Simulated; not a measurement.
# Straining SiO2 (Imma): density functionals against G0W0, part 2 of 5

Wanted: gap changes of SiO2 (Imma) under several strains (per length; ions relaxed at each).

A semilocal functional, HSE06 and G0W0, plane waves, PAW. Known limits of the many-body steps: not at the basis limit.

So far. Step 3 (Unstrained: LDA): The gap is direct, at Γ. Step 4 (Unstrained: G0W0): The gap on the mesh goes from 5.43 eV to 8.62 eV, a correction of +3.19 eV. Between the two edge states, bare exchange in place of the xc potential would open the gap by 9.76 eV, and correlation takes back 6.57 eV.

**5. Unstrained: HSE06**

The screened hybrid is the usual rung above semilocal functionals: a quarter of exact exchange, cut off beyond a few ångström.

This step: DFT, HSE06, plane waves, PAW; PAW set soft_1.

The input, input.yaml:

```yaml
crystal:
  lattice:
    - [-2.62333646, 4.776753505, 4.441674725]
    - [2.62333646, -4.776753505, 4.441674725]
    - [2.62333646, 4.776753505, -4.441674725]
  atoms:
    - { symbol: Si, position: [0.9299956487, 0.8450145592, 0.0849810896] }
    - { symbol: Si, position: [0.7399665304, 0.1549854408, 0.5849810896] }
    - { symbol: Si, position: [0.0700043513, 0.1549854408, 0.9150189104] }
    - { symbol: Si, position: [0.2600334696, 0.8450145592, 0.4150189104] }
    - { symbol: O, position: [0.1313392265, 0.8813392265, 0.25] }
    - { symbol: O, position: [0.8686607735, 0.1186607735, 0.75] }
    - { symbol: O, position: [0.794010451, 0.5, 0.794010451] }
    - { symbol: O, position: [0.205989549, 0.0, 0.705989549] }
    - { symbol: O, position: [0.205989549, 0.5, 0.205989549] }
    - { symbol: O, position: [0.794010451, 0.0, 0.294010451] }
    - { symbol: O, position: [0.0, 0.0, 0.0] }
    - { symbol: O, position: [0.5, 0.0, 0.5] }
kpoints:
  mp_grid: { grid: [4, 4, 4] }
  band_path:
    path:
      - [0.0, 0.0, 0.0]
      - [0.5, -0.5, 0.5]
      - [0.32540191, -0.32540191, 0.67459809]
      - [-0.32540191, 0.32540191, 0.32540191]
      - [0.46615628, 0.46615628, -0.46615628]
      - [0.53384372, -0.46615628, 0.46615628]
      - [0.0, 0.5, 0.0]
      - [0.25, 0.25, 0.25]
    npoints: 1
hamiltonian:
  xc: hse06
  pseudopotentials: { kind: paw, paw: { folder: soft_1 } }
scf:
  occupations: { method: fixed }
  n_extra_bands: 8
output:
  eigenvalues: true
  write_density: true
  write_potential: true
  elf: true
  volumetric_format: npy
```

Started as:

```console
$ dft run input.yaml --threads 2 --pin off --max-ram 92160MiB --backend cuda --events-out ev --progress --plain --runs-dir out --devices 1 --max-vram 13GiB
```

Numbers of over 12 decimals in the logs are rounded to 6 here.

The program printed:

```text
[...]
GPUs: using 1 of 1 available (devices: 1).
[...]
davidson cushion auto → on  (no smearing: the cushion is to keep the highest requested band from converging to the state above it; pin scf.eigensolver.cushion to override)
[...]
GPU FFT provider: cuFFT
GPU libraries: cuBLAS 13.8.2, cuFFT 12.4.0, cuSOLVER 12.3.4
Crystal: 12 atoms, lattice volume = 222.635 Å³
Basis set: ecut = 420 eV, 4321 PW (Γ)
Bands: 40, of which v1, the nominal top of the filled ones, is band 32 counted from 1 (31 counted from 0)
Symmetry: 8 space group operations
[...]
k-points: 18 of 64
[...]
GPU buffer pool allocated for 110592 grid points (all kernels)
[...]
SCF iter   1: F=—  HF=-7103.690008 eV  |F-HF|=—  |Δ(HF+E_count)|=         —  Δρ=1.15e-1  dr2=2.66e1  ethr=1.00e-1  ⟨swp⟩=5.3  Hψ=2709  notcnv=0
[...]
hybrid SCF converged: 2 outer / 9 inner (+5 warm-up), last move |dexx| = 6.38e-7 eV, tail = 5.55e-8 eV
Stability not checked: this state was not tested for a lower state beside it, because the functional holds exact exchange (a hybrid, or Hartree-Fock), whose exchange loop this test does not read (fock_operator; see scf.lower_state_search)
Free energy (F): -7097.705959 eV
Frozen-core exchange: fock
[...]
Internal energy: -7097.705959 eV  (E = F + TS)
E sigma→0 (E₀):  -7097.705959 eV
Fermi energy:    -1.843609 eV
[...]
--- Band table (eV; the first three rows and the last of 18) ---
  k-point 0: bands = [... 28 lower, -2.9498, -2.5848, -2.2823, -1.8436, 5.3354, 8.3080, 8.8874, 9.0233, ... 4 higher]
  k-point 1: bands = [... 28 lower, -3.0303, -2.6615, -2.1913, -2.1697, 6.0068, 8.2968, 8.8359, 9.2688, ... 4 higher]
  k-point 2: bands = [... 28 lower, -2.8499, -2.8499, -2.2458, -2.2458, 7.5283, 7.5283, 9.0121, 9.0121, ... 4 higher]
  k-point 17: bands = [... 28 lower, -2.4339, -2.0803, -2.0563, -1.8674, 7.3290, 7.5364, 7.6504, 7.6599, ... 4 higher]
```

Wall time 58 s (1 × NVIDIA H100 80GB HBM3 (shared by 6 runs) with 2 threads of AMD EPYC 7R13 (Zen 3), shared host); peak memory 1.8 GiB; 85 s of CPU time.

This step gave:

| Quantity | Value |
| --- | --- |
| gap | 7.179 eV |
| valence top at | Γ |
| conduction bottom at | Γ |
| least direct gap | 7.179 eV |
| exact-exchange fraction | 0.25 |

The gap stands +1.75 eV against LDA.

**6. Hydrostatic -2.0 %: relaxing the ions**

This step: DFT, LDA, plane waves, PAW; PAW set soft_1.

The cell differs from the one that the last finished run ended in (a 7.030 → 6.890 Å, b 7.030 → 6.890 Å, c 7.030 → 6.890 Å).

The input, input.yaml:

```yaml
crystal:
  lattice:
    - [-2.5708697308, 4.6812184349, 4.3528412305]
    - [2.5708697308, -4.6812184349, 4.3528412305]
    - [2.5708697308, 4.6812184349, -4.3528412305]
  atoms:
    - { symbol: Si, position: [0.9299956487, 0.8450145592, 0.0849810896] }
    - { symbol: Si, position: [0.7399665304, 0.1549854408, 0.5849810896] }
    - { symbol: Si, position: [0.0700043513, 0.1549854408, 0.9150189104] }
    - { symbol: Si, position: [0.2600334696, 0.8450145592, 0.4150189104] }
    - { symbol: O, position: [0.1313392265, 0.8813392265, 0.25] }
    - { symbol: O, position: [0.8686607735, 0.1186607735, 0.75] }
    - { symbol: O, position: [0.794010451, 0.5, 0.794010451] }
    - { symbol: O, position: [0.205989549, 0.0, 0.705989549] }
    - { symbol: O, position: [0.205989549, 0.5, 0.205989549] }
    - { symbol: O, position: [0.794010451, 0.0, 0.294010451] }
    - { symbol: O, position: [0.0, 0.0, 0.0] }
    - { symbol: O, position: [0.5, 0.0, 0.5] }
kpoints:
  mp_grid: { grid: [4, 4, 4] }
hamiltonian:
  xc: lda
  pseudopotentials: { kind: paw, paw: { folder: soft_1 }, xc_functional: pbe }
scf:
  occupations: { method: fermi_dirac, width: 0.02 }
relax:
  f_tol: 0.01
```

The program printed:

```text
GPUs: using 1 of 1 available (devices: 1).
[...]
GPU FFT provider: cuFFT
GPU libraries: cuBLAS 13.8.2, cuFFT 12.4.0, cuSOLVER 12.3.4
Crystal: 12 atoms, lattice volume = 209.542 Å³
Basis set: ecut = 420 eV, 4121 PW (Γ)
Bands: 44, of which v1, the nominal top of the filled ones, is band 32 counted from 1 (31 counted from 0)
Symmetry: 8 space group operations
[...]
k-points: 18 of 64
[...]
- { symbol: Si, position: [0.260855, 0.842344, 0.418511] }
    - { symbol: O, position: [0.120959, 0.870959, 0.25] }
    - { symbol: O, position: [0.879041, 0.129041, 0.75] }
    - { symbol: O, position: [0.781568, 0.5, 0.781568] }
    - { symbol: O, position: [0.218432, -5.551115123125783e-17, 0.718432] }
    - { symbol: O, position: [0.218432, 0.500000, 0.218432] }
    - { symbol: O, position: [0.781568, -5.551115123125783e-17, 0.281568] }
    - { symbol: O, position: [0, 0, 0] }
    - { symbol: O, position: [0.5, 0, 0.5] }
[key lines of the parts left out:]
SCF converged after 6 iterations
Free energy (F): -6890.432921 eV
Fermi energy:    2.351638 eV
```

Wall time 15 s (1 × NVIDIA H100 80GB HBM3 (shared by 6 runs) with 2 threads); peak memory 0.93 GiB; 20 s of CPU time.

The steps of the relaxation:

```tsv
step	energy less that of the first step (eV)	largest force component (eV/Å)
1	0.0000	0.5575
2	-0.0313	0.4733
3	-0.0869	0.2293
4	-0.1000	0.0562
5	-0.1008	0.0197
6	-0.1012	0.0019
```

Forces are held to the 8 operations that the run works with; a distortion that breaks them can't arise in this run.

The atoms that moved most (Å):

```tsv
atom	dx	dy	dz	length
O7	0.000	-0.116	0.000	0.116
O8	0.000	0.116	0.000	0.116
O10	0.000	-0.116	0.000	0.116
O9	0.000	0.116	0.000	0.116
O5	0.000	0.000	-0.090	0.090
O6	0.000	0.000	0.090	0.090
Si3	0.000	0.033	0.023	0.040
Si1	0.000	-0.033	-0.023	0.040
```

**7. Hydrostatic -2.0 %: LDA**

The input, input.yaml:

```yaml
crystal:
  lattice:
    - [-2.5708697308, 4.6812184349, 4.3528412305]
    - [2.5708697308, -4.6812184349, 4.3528412305]
    - [2.5708697308, 4.6812184349, -4.3528412305]
  atoms:
    - { symbol: Si, position: [0.9238337018, 0.8423442241, 0.0814894777] }
    - { symbol: Si, position: [0.7391452536, 0.1576557759, 0.5814894777] }
    - { symbol: Si, position: [0.0761662982, 0.1576557759, 0.9185105223] }
    - { symbol: Si, position: [0.2608547464, 0.8423442241, 0.4185105223] }
    - { symbol: O, position: [0.1209591057, 0.8709591057, 0.25] }
    - { symbol: O, position: [0.8790408943, 0.1290408943, 0.75] }
    - { symbol: O, position: [0.7815677327, 0.5, 0.7815677327] }
    - { symbol: O, position: [0.2184322673, 0.0, 0.7184322673] }
    - { symbol: O, position: [0.2184322673, 0.5, 0.2184322673] }
    - { symbol: O, position: [0.7815677327, 0.0, 0.2815677327] }
    - { symbol: O, position: [0.0, 0.0, 0.0] }
    - { symbol: O, position: [0.5, 0.0, 0.5] }
kpoints:
  mp_grid: { grid: [6, 6, 6] }
  band_path:
    path:
      - [0.0, 0.0, 0.0]
      - [0.5, -0.5, 0.5]
      - [0.32540191, -0.32540191, 0.67459809]
      - [-0.32540191, 0.32540191, 0.32540191]
      - [0.46615628, 0.46615628, -0.46615628]
      - [0.53384372, -0.46615628, 0.46615628]
      - [0.0, 0.5, 0.0]
      - [0.25, 0.25, 0.25]
    npoints: 1
hamiltonian:
  xc: lda
  pseudopotentials: { kind: paw, paw: { folder: soft_1 }, xc_functional: pbe }
scf:
  occupations: { method: fermi_dirac, width: 0.02 }
  n_extra_bands: 8
output:
  eigenvalues: true
  forces: true
  stress: true
```

The program printed:

```text
[...]
GPUs: using 1 of 1 available (devices: 1).
[...]
GPU FFT provider: cuFFT
GPU libraries: cuBLAS 13.8.2, cuFFT 12.4.0, cuSOLVER 12.3.4
Crystal: 12 atoms, lattice volume = 209.542 Å³
Basis set: ecut = 420 eV, 4121 PW (Γ)
Bands: 40, of which v1, the nominal top of the filled ones, is band 32 counted from 1 (31 counted from 0)
Symmetry: 8 space group operations
[...]
k-point 0: bands = [... 28 lower, -1.4880, -1.1580, -1.0037, -0.3410, 5.0211, 7.8433, 8.7809, 8.7876, ... 4 higher]
  k-point 1: bands = [... 28 lower, -1.6080, -1.3709, -0.9167, -0.5113, 5.3374, 7.8493, 8.5804, 8.8344, ... 4 higher]
  k-point 2: bands = [... 28 lower, -1.7206, -1.2378, -0.9126, -0.8637, 6.1728, 7.8682, 8.6001, 8.7280, ... 4 higher]
  k-point 45: bands = [... 28 lower, -1.0398, -0.8128, -0.7793, -0.3514, 6.8926, 7.2802, 7.3152, 7.5882, ... 4 higher]
[key lines of the parts left out:]
SCF converged after 10 iterations
Free energy (F): -6890.432977 eV
Fermi energy:    2.357437 eV
P = ⅓ Tr σ = 5.4430 GPa (54.430 kbar)
```

Elapsed: 14 s, on 1 × NVIDIA H100 80GB HBM3 (shared by 6 runs) with 2 threads; peak memory 0.93 GiB; 14 s of CPU time.

This step gave:

- pressure: 5.443 GPa
- gap: 5.362 eV
- valence top at: Γ
- conduction bottom at: Γ
- least direct gap: 5.362 eV

The gap is direct, at Γ. The pressure of 5 GPa says that this functional would expand the cell; it is kept.

**8. Hydrostatic -2.0 %: G0W0**

This step: G0W0 on LDA, plane waves, PAW; PAW set soft_1.

input.yaml, the sections that differ from step 7:

```yaml
kpoints:
  mp_grid: { grid: [4, 4, 4] }
scf:
  occupations: { method: fixed }
gw:
  n_empty_bands: 837
  ecut_chi: 140
  qp_bands: [v4, c4]
  qp_kpoints: band_edges
  screening: { model: contour_deformation }
# crystal, hamiltonian: as in step 7
# output: removed
```

The program printed:

```text
GPUs: using 1 of 1 available (devices: 1).
[...]
GPU FFT provider: cuFFT
GPU libraries: cuBLAS 13.8.2, cuFFT 12.4.0, cuSOLVER 12.3.4
Crystal: 12 atoms, lattice volume = 209.542 Å³
Basis set: ecut = 420 eV, 4121 PW (Γ)
Bands: 44, of which v1, the nominal top of the filled ones, is band 32 counted from 1 (31 counted from 0)
Symmetry: 8 space group operations
[...]
k-points: 18 of 64
[...]
0    36      8.7876    -4.3162    -2.7710    -8.5913  0.8848    10.3048    10.2918  root
[...]
17    33      6.8926    -5.7974    -2.9716   -10.3944  0.8762     8.5327     8.5181  root
    17    34      7.2802    -5.1921    -2.7016    -9.3886  0.8815     8.7873     8.7751  root
    17    35      7.3152    -5.4624    -3.0634   -10.1360  0.8802     8.9400     8.9255  root
    17    36      7.5882    -3.6585    -2.3891    -7.2352  0.8970     8.7829     8.7758  root
[key lines of the parts left out:]
SCF converged after 10 iterations
Free energy (F): -6890.432921 eV
Fermi energy:    -0.341018 eV
```

The job ended after 3.6 min (1 × NVIDIA H100 80GB HBM3 (shared by 6 runs) with 2 threads; peak memory 4.1 GiB).

This step gave:

```yaml
bands_summed: 869
rpa_eps_infinity_on_this_mesh_eigenvalues: 1.904, 1.909, 1.942
plane_waves_in_the_screening_matrix: 785
g0w0_gap_on_the_mesh: 8.520 eV
k_of_the_valence_top: 0, 0, 0
k_of_the_conduction_bottom: 0, 0, 0
starting_gap_on_the_mesh: 5.362 eV
least_direct_g0w0_gap_on_the_computed_points: 8.520 eV
```

The gap on the mesh goes from 5.36 eV to 8.52 eV, a correction of +3.16 eV. Between the two edge states, bare exchange in place of the xc potential would open the gap by 9.67 eV, and correlation takes back 6.52 eV.

**9. Hydrostatic -2.0 %: HSE06**

This step: DFT, HSE06, plane waves, PAW; PAW set soft_1.

input.yaml: that of step 8 with these lines changed.

```diff
@@ -20,12 +20,20 @@
   mp_grid: { grid: [4, 4, 4] }
+  band_path:
+    path:
+      - [0.0, 0.0, 0.0]
+      - [0.5, -0.5, 0.5]
+      - [0.32540191, -0.32540191, 0.67459809]
+      - [-0.32540191, 0.32540191, 0.32540191]
+      - [0.46615628, 0.46615628, -0.46615628]
+      - [0.53384372, -0.46615628, 0.46615628]
+      - [0.0, 0.5, 0.0]
+      - [0.25, 0.25, 0.25]
+    npoints: 1
 hamiltonian:
-  xc: lda
-  pseudopotentials: { kind: paw, paw: { folder: soft_1 }, xc_functional: pbe }
+  xc: hse06
+  pseudopotentials: { kind: paw, paw: { folder: soft_1 } }
 scf:
   occupations: { method: fixed }
-gw:
-  n_empty_bands: 837
-  ecut_chi: 140
-  qp_bands: [v4, c4]
-  qp_kpoints: band_edges
-  screening: { model: contour_deformation }
+  n_extra_bands: 8
+output:
+  eigenvalues: true
```

The program printed:

```text
[...]
GPUs: using 1 of 1 available (devices: 1).
[...]
GPU FFT provider: cuFFT
GPU libraries: cuBLAS 13.8.2, cuFFT 12.4.0, cuSOLVER 12.3.4
Crystal: 12 atoms, lattice volume = 209.542 Å³
Basis set: ecut = 420 eV, 4121 PW (Γ)
Bands: 40, of which v1, the nominal top of the filled ones, is band 32 counted from 1 (31 counted from 0)
Symmetry: 8 space group operations
[...]
k-points: 18 of 64
[...]
Fermi energy:    -1.330645 eV
[...]
--- Band table (eV; the first three rows and the last of 18) ---
  k-point 0: bands = [... 28 lower, -2.5196, -2.1705, -2.0139, -1.3306, 5.7942, 8.6468, 9.5807, 9.8553, ... 4 higher]
  k-point 1: bands = [... 28 lower, -2.6782, -2.4138, -1.8823, -1.6971, 6.4830, 8.6600, 9.4782, 9.9364, ... 4 higher]
  k-point 2: bands = [... 28 lower, -2.4050, -2.4050, -1.9831, -1.9831, 8.0322, 8.0322, 9.6222, 9.6222, ... 4 higher]
  k-point 17: bands = [... 28 lower, -2.0603, -1.8243, -1.7831, -1.3412, 7.7717, 8.1050, 8.2670, 8.2831, ... 4 higher]
[key lines of the parts left out:]
Free energy (F): -7097.435777 eV
```

Wall time 49 s (1 × NVIDIA H100 80GB HBM3 (shared by 6 runs) with 2 threads); peak memory 1.8 GiB; 80 s of CPU time.

This step gave:

```
gap                  : 7.125 eV
valence top at       : Γ
conduction bottom at : Γ
least direct gap     : 7.125 eV
```

The gap stands +1.76 eV against LDA.

**10. Hydrostatic +4.0 %: relaxing the ions**

This step: DFT, LDA, plane waves, PAW; PAW set soft_1.

The cell differs from the one that the last finished run ended in (a 6.890 → 7.312 Å, b 6.890 → 7.312 Å, c 6.890 → 7.312 Å).

The input, input.yaml:

```yaml
crystal:
  lattice:
    - [-2.7282699184, 4.9678236452, 4.619341714]
    - [2.7282699184, -4.9678236452, 4.619341714]
    - [2.7282699184, 4.9678236452, -4.619341714]
  atoms:
    - { symbol: Si, position: [0.9299956487, 0.8450145592, 0.0849810896] }
    - { symbol: Si, position: [0.7399665304, 0.1549854408, 0.5849810896] }
    - { symbol: Si, position: [0.0700043513, 0.1549854408, 0.9150189104] }
    - { symbol: Si, position: [0.2600334696, 0.8450145592, 0.4150189104] }
    - { symbol: O, position: [0.1313392265, 0.8813392265, 0.25] }
    - { symbol: O, position: [0.8686607735, 0.1186607735, 0.75] }
    - { symbol: O, position: [0.794010451, 0.5, 0.794010451] }
    - { symbol: O, position: [0.205989549, 0.0, 0.705989549] }
    - { symbol: O, position: [0.205989549, 0.5, 0.205989549] }
    - { symbol: O, position: [0.794010451, 0.0, 0.294010451] }
    - { symbol: O, position: [0.0, 0.0, 0.0] }
    - { symbol: O, position: [0.5, 0.0, 0.5] }
kpoints:
  mp_grid: { grid: [4, 4, 4] }
hamiltonian:
  xc: lda
  pseudopotentials: { kind: paw, paw: { folder: soft_1 }, xc_functional: pbe }
scf:
  occupations: { method: fermi_dirac, width: 0.02 }
relax:
  f_tol: 0.01
output:
  write_density: true
  write_potential: true
  elf: true
  volumetric_format: npy
```

The program printed:

```text
GPUs: using 1 of 1 available (devices: 1).
[...]
GPU FFT provider: cuFFT
GPU libraries: cuBLAS 13.8.2, cuFFT 12.4.0, cuSOLVER 12.3.4
Crystal: 12 atoms, lattice volume = 250.434 Å³
Basis set: ecut = 420 eV, 4891 PW (Γ)
Bands: 44, of which v1, the nominal top of the filled ones, is band 32 counted from 1 (31 counted from 0)
Symmetry: 8 space group operations
[...]
k-points: 18 of 64
[...]
- { symbol: O, position: [0.134858, 0.884858, 0.25] }
    - { symbol: O, position: [0.865142, 0.115142, 0.750000] }
    - { symbol: O, position: [0.807892, 0.5, 0.807892] }
    - { symbol: O, position: [0.192108, -2.7755575615628914e-17, 0.692108] }
    - { symbol: O, position: [0.192108, 0.5, 0.192108] }
    - { symbol: O, position: [0.807892, -5.551115123125783e-17, 0.307892] }
    - { symbol: O, position: [2.3224574826004913e-19, 0, 2.400693895175583e-19] }
    - { symbol: O, position: [0.500000, 0, 0.500000] }
[key lines of the parts left out:]
SCF converged after 2 iterations
Free energy (F): -6889.460495 eV
Fermi energy:    0.876171 eV
```

It took 12 s on 1 × NVIDIA H100 80GB HBM3 (shared by 6 runs) with 2 threads; peak memory 1 GiB; 18 s of CPU time.

Step by step:

```tsv
step	energy less that of the first step (eV)	largest force component (eV/Å)
1	0.0000	0.8012
2	-0.1150	0.5705
3	-0.2124	0.0727
4	-0.2135	0.0620
5	-0.2145	0.0010
6	-0.2145	0.0010
```

Forces are held to the 8 operations that the run works with; a distortion that breaks them can't arise in this run.

The atoms that moved most (Å):

```tsv
atom	dx	dy	dz	length
O9	0.000	-0.138	0.000	0.138
O8	0.000	-0.138	0.000	0.138
O10	0.000	0.138	0.000	0.138
O7	0.000	0.138	0.000	0.138
Si3	0.000	-0.039	-0.015	0.042
Si1	0.000	0.039	0.015	0.042
Si2	0.000	0.039	-0.015	0.042
Si4	0.000	-0.039	0.015	0.042
```

(Part 2 of 5 ends here.)

[Paths, hosts, dates, memory and timing lines, banners, echoed tables and standing remarks are left out of the program output.]

[Logs are printed without paths, hosts, clocks, repeated set-up lines and the standing remarks that a program may print on its own settings, such as how far it seeks lower states.]

[Runs of the session that timed out or met a known fault of the program may be left out.]

[Cells called generated may have been cut or substituted from an entry of the Crystallography Open Database or the Materials Project.]

[Hosts, paths, dates, database ids (printed as entryN), source tags and the programs' standing remarks are cut or masked in the printed files.]
